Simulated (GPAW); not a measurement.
## A GW chain in GPAW: GeCl2 (2H monolayer)

Aim: the G0W0 gap of GeCl2 (2H monolayer) on PBE, step by step.

Program: GPAW 26.7.0. Level of theory: PBE and many-body steps on it, plane waves. Results are calculated unless marked as measured.

### Step 1. The structure

The cell holds 3 atoms: 1 Ge and 2 Cl. Cell: a = 2.876 Å, b = 2.876 Å, c = 13.800 Å, α = 90.0°, β = 90.0°, γ = 120.0°. Vacuum lies along c.

Coordinates:

```
Ge Cl
1.0
     2.87611    0.00000    0.00000
    -1.43806    2.49079    0.00000
     0.00000    0.00000   13.80000
Ge Cl
1 2
Direct
  0.33333 0.66667 0.50000
  0.66667 0.33333 0.60175
  0.66667 0.33333 0.39825
```

The start is a generated structure, not a measured one.

### Step 2. Relaxation

This step: GPAW 26.7.0; DFT, PBE, plane waves, PAW.

Gaps follow bond lengths, so the structure is brought to rest first.

run.py

```python
import json
import numpy as np
from gpaw.mpi import world
from ase import Atoms
from ase.constraints import FixSymmetry
from ase.filters import FrechetCellFilter
from ase.optimize import BFGS
from gpaw import GPAW, PW, FermiDirac

atoms = Atoms(['Ge', 'Cl', 'Cl'],
    cell=[[2.8761118500, 0.0000000000, 0.0000000000],
      [-1.4380559250, 2.4907859262, 0.0000000000],
      [0.0000000000, 0.0000000000, 13.8000000000]],
    scaled_positions=[[0.3333333333, 0.6666666667, 0.5000000000],
      [0.6666666667, 0.3333333333, 0.6017453695],
      [0.6666666667, 0.3333333333, 0.3982546305]],
    pbc=(True, True, False))
atoms.set_constraint(FixSymmetry(atoms))
atoms.calc = GPAW(mode=PW(550),
    xc='PBE',
    kpts={'size': (12, 12, 1), 'gamma': True},
    occupations=FermiDirac(0.02),
    convergence={'density': 1e-5},
    txt='relax.txt')
steps = []
opt = BFGS(FrechetCellFilter(atoms, mask=[1, 1, 0, 0, 0, 1]), logfile='bfgs.log')
opt.attach(lambda: steps.append([atoms.get_potential_energy(), atoms.cell[:], atoms.positions.copy(), atoms.get_forces()]))
converged = opt.run(fmax=0.03, steps=50)
res = {'converged': bool(converged), 'steps': steps, 'cell': atoms.cell[:], 'frac': atoms.get_scaled_positions()}

if world.rank == 0:
    with open('result.json', 'w') as f:
        json.dump(res, f, default=lambda x: x.tolist())
```

Run with:

```console
$ mpirun -n 8 gpaw python run.py
```

Numbers of over 12 decimals in the logs are rounded to 6 here.

The program printed:

```text
Step     Time          Energy          fmax
BFGS:    0        -2.941530        9.482512
BFGS:    1        -6.231712        5.739750
BFGS:    2        -8.882748        2.494992
[...]
BFGS:   10       -10.096550        0.043449
BFGS:   11       -10.096524        0.003031
```

The job ended after 1.7 min (8 MPI ranks of Intel Xeon Platinum 8375C at 2.90GHz (Ice Lake), shared host; peak memory 1.7 GiB).

Relaxation path:

```csv
step,energy less that of the first step (eV),largest force (eV/Å)
1,0.0000,9.4825
2,-3.2898,5.7397
3,-5.9418,1.3429
4,-6.5049,0.0378
5,-6.6778,0.6602
6,-6.7451,0.8842
7,-6.8274,1.0048
8,-6.9481,0.9697
9,-7.0765,0.6702
10,-7.1456,0.1954
11,-7.1556,0.0068
12,-7.1555,0.0030
```

The atoms that moved most (Å):

```
atom     dx     dy      dz  length
 Cl3  0.000  0.000  -0.235   0.235
 Cl2  0.000  0.000   0.235   0.235
```

Final coordinates:

```xyz
3
Lattice="3.7776 0.0000 0.0000 -1.8888 3.2715 0.0000 0.0000 0.0000 13.8000" Properties=species:S:1:pos:R:3
Ge    0.0000    2.1810    6.9000
Cl    1.8888    1.0905    8.5390
Cl    1.8888    1.0905    5.2610
```

### Step 3. Ground state

The ground-state density comes first.

run.py

```python
import json
import numpy as np
from gpaw.mpi import world
from ase import Atoms
from gpaw import GPAW, PW, FermiDirac

atoms = Atoms(['Ge', 'Cl', 'Cl'],
    cell=[[3.7775511258, 0.0000000000, 0.0000000000],
      [-1.8887755629, 3.2714552390, 0.0000000000],
      [0.0000000000, 0.0000000000, 13.8000000000]],
    scaled_positions=[[0.3333333333, 0.6666666667, 0.5000000000],
      [0.6666666667, 0.3333333333, 0.6187656178],
      [0.6666666667, 0.3333333333, 0.3812343822]],
    pbc=(True, True, False))
calc = GPAW(mode=PW(450),
    xc='PBE',
    kpts={'size': (9, 9, 1), 'gamma': True},
    occupations=FermiDirac(0.001),
    nbands=-7,
    convergence={'density': 1e-6, 'bands': -3},
    maxiter=100,
    txt='gs.txt')
atoms.calc = calc
res = {'energy': atoms.get_potential_energy()}
kpts = calc.get_ibz_k_points()
res['kpts'] = kpts
res['eigenvalues'] = [calc.get_eigenvalues(kpt=k) for k in range(len(kpts))]
res['n_electrons'] = calc.get_number_of_electrons()
calc.write('gs.gpw')

if world.rank == 0:
    with open('result.json', 'w') as f:
        json.dump(res, f, default=lambda x: x.tolist())
```

Run with:

```console
$ mpirun -n 8 gpaw python run.py
```

The program printed:

```text
__  _  _
 | _ |_)|_||  |
 |__||  | ||/\| - 26.7.0

Input parameters:
  mode=PW(ecut=450.000000),
  convergence={'density': 1e-06, 'bands': -3},
  kpts=MonkhorstPack(size=(9, 9, 1), gamma=True),
  maxiter=100,
  nbands=-7,
  occupations=Occupations(name='fermi-dirac', width=0.001, fixmagmom=False),
  xc=XC(name='PBE')
  [... matrices ...]
Diagonalizing LCAO Hamiltonian
Converting LCAO to pw mode

           Cl

        Ge

           Cl

Atoms  # Å, Bohr magnetons
|   | symbol |         x |        y |        z |    initial magnetic moments |
| 0 |     Ge | -0.000000 | 2.180970 | 6.900000 | ( 0.0000,  0.0000,  0.0000) |
| 1 |     Cl |  1.888776 | 1.090485 | 8.538966 | ( 0.0000,  0.0000,  0.0000) |
| 2 |     Cl |  1.888776 | 1.090485 | 5.261034 | ( 0.0000,  0.0000,  0.0000) |

Unit cell  # Å
| periodic |         x |        y |         z |   lengths |     angles |
|      yes |  3.777551 | 0.000000 |  0.000000 |  3.777551 |  90.000000 |
|      yes | -1.888776 | 3.271455 |  0.000000 |  3.777551 |  90.000000 |
|       no |  0.000000 | 0.000000 | 13.800000 | 13.800000 | 120.000000 |

Number of symmetries: 12
Symmetry operations  # r_c * U_cc + t_c -> r_c
|    | kind |            matrix            |
|  0 |  σ   |  1, 1, 0,  0,-1, 0,  0, 0, 1 |
|  1 |  C2  |  1, 1, 0,  0,-1, 0,  0, 0,-1 |
|  2 |  E   |  1, 0, 0,  0, 1, 0,  0, 0, 1 |
|  3 |  σ   |  1, 0, 0,  0, 1, 0,  0, 0,-1 |
|  4 |  C3  |  0, 1, 0, -1,-1, 0,  0, 0, 1 |
|  5 |  S3  |  0, 1, 0, -1,-1, 0,  0, 0,-1 |
|  6 |  σ   |  0,-1, 0, -1, 0, 0,  0, 0, 1 |
|  7 |  C2  |  0,-1, 0, -1, 0, 0,  0, 0,-1 |
|  8 |  σ   | -1, 0, 0,  1, 1, 0,  0, 0, 1 |
|  9 |  C2  | -1, 0, 0,  1, 1, 0,  0, 0,-1 |
| 10 |  C3  | -1,-1, 0,  1, 0, 0,  0, 0, 1 |
| 11 |  S3  | -1,-1, 0,  1, 0, 0,  0, 0,-1 |

BZ-sampling:
  Number of BZ points: 81
  Number of IBZ points: 12

  Monkhorst-Pack size: [9, 9, 1]
  Monkhorst-Pack shift: [0, 0, 0]

K-points  # in reciprocal-cell coordinates
|     |                                coordinates |     weight |
|   0 | (  0.00000000,   0.00000000,   0.00000000) | 0.01234568 |
|   1 | (  0.11111111,   0.00000000,   0.00000000) | 0.07407407 |
|   2 | (  0.22222222,  -0.11111111,   0.00000000) | 0.07407407 |
|   3 | (  0.22222222,   0.00000000,   0.00000000) | 0.07407407 |
|   4 | (  0.33333333,  -0.11111111,   0.00000000) | 0.14814815 |
|   5 | (  0.33333333,   0.00000000,   0.00000000) | 0.07407407 |
|   6 | (  0.33333333,   0.33333333,   0.00000000) | 0.02469136 |
|   7 | (  0.44444444,  -0.22222222,   0.00000000) | 0.07407407 |
|   8 | (  0.44444444,  -0.11111111,   0.00000000) | 0.14814815 |
|   9 | (  0.44444444,   0.00000000,   0.00000000) | 0.07407407 |
| ... |                                            |            |
|  11 | (  0.44444444,   0.44444444,   0.00000000) | 0.07407407 |

Plane wave coefficients: 3779
Cutoff: 450.000000 eV

Spin-components: 1 (collinear spins)
Bands:           16
Projectors:      15
Spin-degeneracy: 2
Datatype:        complex128

  Storage: CPU
  Wave functions: 11_609_088 bytes (1_451_136 per core)
  Projectors: 15_962_496 bytes (1_995_312 per core)
  [... matrices ...]
Parallelization:
  kpt:    4
  domain: 2
  band:   1

Density:
  Valence electrons: 18.0
  Components: 1
  Grid points: [20 20 70]
  Charge: 0.0  # |e|

Potential:
  Grid points: [20 20 70]

species:
  Ge:
    name:    Germanium
    Z:       32.0
    valence: 4
    core:    28
    charge:  0.0  # [|e|]
    compensation charges:
      type: gauss
      rc: 0.32  # [Å]
      lmax: 2
    cutoffs:
      filter: 1.77  # [Å]
      core: 3.42  # [Å]
    projectors
    | kind |    occ | energy [eV] | rcut [Å] |
    |   4s |  2.000 |     -11.726 |    1.005 |
    |   4p |  2.000 |      -3.896 |    1.005 |
    |    s |        |      15.485 |    1.005 |
    |    p |        |      23.315 |    1.005 |
    |    d |        |       0.000 |    1.005 |

    Using partial waves for Ge as LCAO basis

  Cl:
    name:    Chlorine
    Z:       17.0
    valence: 7
    core:    10
    charge:  0.0  # [|e|]
    compensation charges:
      type: gauss
      rc: 0.25  # [Å]
      lmax: 2
    cutoffs:
      filter: 1.40  # [Å]
      core: 1.49  # [Å]
    projectors
    | kind |    occ | energy [eV] | rcut [Å] |
    |   3s |  2.000 |     -20.689 |    0.794 |
    |   3p |  5.000 |      -8.594 |    0.794 |
    |    s |        |       6.523 |    0.794 |
    |    p |        |      18.617 |    0.794 |
    |    d |        |       0.000 |    0.794 |

    Using partial waves for Cl as LCAO basis

Reference energy: -82207.536644  # eV

eigensolver:
  PPCG
  Converge bands: -3
  niter=2

density mixing:
  MSR1-Mixer
  Pratt-step length: 0.05
  Maximum mixing coefficient: 0.75
  Old densities: 10
  SVD Regularization: 0.005
  Good broyden scale: 1.0
  Trust region scale: 1.0
  Backstep threshold: 4.0
  History deletion threshold: 6.0
  Fourier metric: weight=20.0, sigma=0.015

occupation numbers:
  Fermi-Dirac:
    width: 0.0010  # eV

poisson solver:
  ecut: 3600.000000  # eV

xc functional:
  name: PBE with 2 nearest neighbor stencil

Initialization done in: 2.643 s

convergence criteria:
- Maximum integral of absolute [dens]ity change: 1e-06 electrons / valence electron
- Maximum [total energy] change in last 3 cyles: 0.0005 eV / valence electron
- Maximum integral of absolute [eigenst]ate change: 4e-08 eV^2 / valence electron
maximum number of iterations: 100

SCF iterations
|iter     |     time |      energy | eigst |  dens |
|iter:   1|  |  -10.620321 | +1.07 |       |
|iter:   2|  |  -10.477735 | +0.10 | -1.06 |
|iter:   3|  |  -10.061837 | -0.86 | -1.12 |
|iter:   4|  |  -10.064023 | -1.75 | -1.69 |
|iter:   5|  |  -10.065732c| -2.36 | -1.99 |
|iter:   6|  |  -10.065763c| -3.04 | -3.05 |
|iter:   7|  |  -10.065767c| -3.50 | -3.56 |
|iter:   8|  |  -10.065767c| -4.35 | -4.01 |
|iter:   9|  |  -10.065767c| -5.00 | -4.53 |
|iter:  10|  |  -10.065767c| -5.67 | -5.35 |
|iter:  11|  |  -10.065767c| -6.26 | -5.76 |
|iter:  12|  |  -10.065767c| -6.74 | -6.53c|
|iter:  13|  |  -10.065767c| -7.40c| -6.93c|

Converged in 13 steps
SCF loop duration: 4.809 s (0.370 s/step)
Energy contributions relative to reference atoms: (reference = -82207.536644)
  [... matrices ...]
Energy contributions:
  Kinetic:           9.341716
  Coulomb:         -10.782464
  Zero:             -0.006249
  External:          0.000000
  Xc:               -8.618770
  Entropy:          -0.000000
  Spinorbit:         0.000000
  ----------------------------
  Free energy:     -10.065767
  Extrapolated:    -10.065767

dipole moment: (-0.058227, 0.033758, 0.000444)  # |e|*Ang

Fermi level: -1.241
Eigenvalues  # (at kpt = [0.000, 0.000, 0.000])
| band index |      eig [eV] | occ [0-2] |
|          0 |       -17.655 |     2.000 |
|          1 |       -17.024 |     2.000 |
|          2 |        -9.948 |     2.000 |
|          3 |        -4.885 |     2.000 |
|          4 |        -4.773 |     2.000 |
|          5 |        -4.773 |     2.000 |
|          6 |        -4.253 |     2.000 |
|          7 |        -4.253 |     2.000 |
|          8 |        -3.851 |     2.000 |
|          9 |         0.175 |     0.000 |
|         10 |         1.037 |     0.000 |
|         11 |         1.037 |     0.000 |
|         12 |         3.429 |     0.000 |
|         13 |         4.191 |     0.000 |
|         14 |         5.311 |     0.000 |
|         15 |         5.704 |     0.000 |

Gap: 3.016 eV
Transition (v -> c):
  (s=0, k=2, n=8, [0.22, -0.11, 0.00]) -> (s=0, k=6, n=9, [0.33, 0.33, 0.00])
Direct/indirect transitions are different
Direct gap: 3.115 eV
Transition at: (s=0, k=6, n=8, [0.33, 0.33, 0.00])
vacuum-level: 4.086  # V
# Writing to gs.gpw (mode='')
  [... matrices ...]
```

The job ended after 11 s (8 MPI ranks; peak memory 1.3 GiB).

Numbers from this step:

| Item | Value |
| --- | --- |
| total energy | -10.07 eV |
| gap | 3.016 eV |
| k of the valence top | 0.2222, -0.1111, 0 |
| k of the conduction bottom | 0.3333, 0.3333, 0 |
| least direct gap | 3.115 eV |

The gap is indirect, with the least direct gap 0.10 eV higher.

### Step 4. Empty states on the mesh, 9×9×1 mesh, 287 bands

The sums over transitions need many empty states on a uniform mesh; this step solves for them.

run.py

```python
import json
import numpy as np
from gpaw.mpi import world
from gpaw import GPAW

calc = GPAW('gs.gpw').fixed_density(kpts={'size': (9, 9, 1), 'gamma': True},
    parallel={'domain': 1, 'band': 1},
    txt='nscf.txt')
calc.diagonalize_full_hamiltonian(nbands=287)
calc.write('full.gpw', mode='all')
res = {}
kpts = calc.get_ibz_k_points()
res['kpts'] = kpts
res['eigenvalues'] = [calc.get_eigenvalues(kpt=k) for k in range(len(kpts))]
res['n_electrons'] = calc.get_number_of_electrons()

if world.rank == 0:
    with open('result.json', 'w') as f:
        json.dump(res, f, default=lambda x: x.tolist())
```

Run with:

```console
$ mpirun -n 8 gpaw python run.py
```

The program printed:

```text
Diagonalizing LCAO Hamiltonian
Converting LCAO to pw mode
convergence criteria:
- Maximum integral of absolute [eigenst]ate change: 4e-08 eV^2 / valence electron
maximum number of iterations: 100

SCF iterations
|iter     |     time |      energy | eigst |  dens |
|iter:   1|  |             | +1.00 |       |
|iter:   2|  |             | +0.07 |       |
|iter:   3|  |             | -0.94 |       |
[...]
|iter:  14|  |             | -6.75 |       |
|iter:  15|  |             | -7.38 |       |
|iter:  16|  |             | -7.69c|       |
SCF steps: 16
  __  _  _
 | _ |_)|_||  |
 |__||  | ||/\| - 26.7.0

Input parameters:
  mode=PW(ecut=450.000000),
  convergence={'density': 1e-06, 'bands': -3},
  gpts=array([20, 20, 70]),
  kpts=MonkhorstPack(size=(9, 9, 1), gamma=True),
  maxiter=100,
  nbands=16,
  occupations=Occupations(name='fermi-dirac', width=0.001, fixmagmom=False),
  parallel={'domain': 1, 'band': 1},
  xc=XC(name='PBE')
Matrix size: 3779x3779
# Writing to full.gpw (mode='all')
  [... matrices ...]

timing:  # [seconds]
  Total: 83.574  # ━━━━━━━━━━━━━━━━━━━━━━━━━━━━━━━━━━━━━━━━━━━━━━━━━━━━━━━━━━
```

Run time: 93 s. Hardware: 8 MPI ranks; peak memory 8.4 GiB; 12 min of CPU time.

This step gave:

| Quantity | Value |
| --- | --- |
| gap | 3.016 eV |
| k of the valence top | 0.2222, -0.1111, 0 |
| k of the conduction bottom | 0.3333, 0.3333, 0 |
| least direct gap | 3.115 eV |
| k points computed | 12 |
| lowest point of the top converged band, above the valence top | 79.8702 eV |

On this mesh the gap is 3.016 eV.

(Part 1 of 2 ends here.)

[Paths, hosts, dates, memory and timing lines, banners, echoed tables and standing remarks are left out of the program output.]

[Logs are printed without paths, hosts, clocks, repeated set-up lines and the standing remarks that a program may print on its own settings, such as how far it seeks lower states.]

[Runs of the session that timed out or met a known fault of the program may be left out.]

[Hosts, paths, dates, database ids (printed as entryN), source tags and the programs' standing remarks are cut or masked in the printed files.]
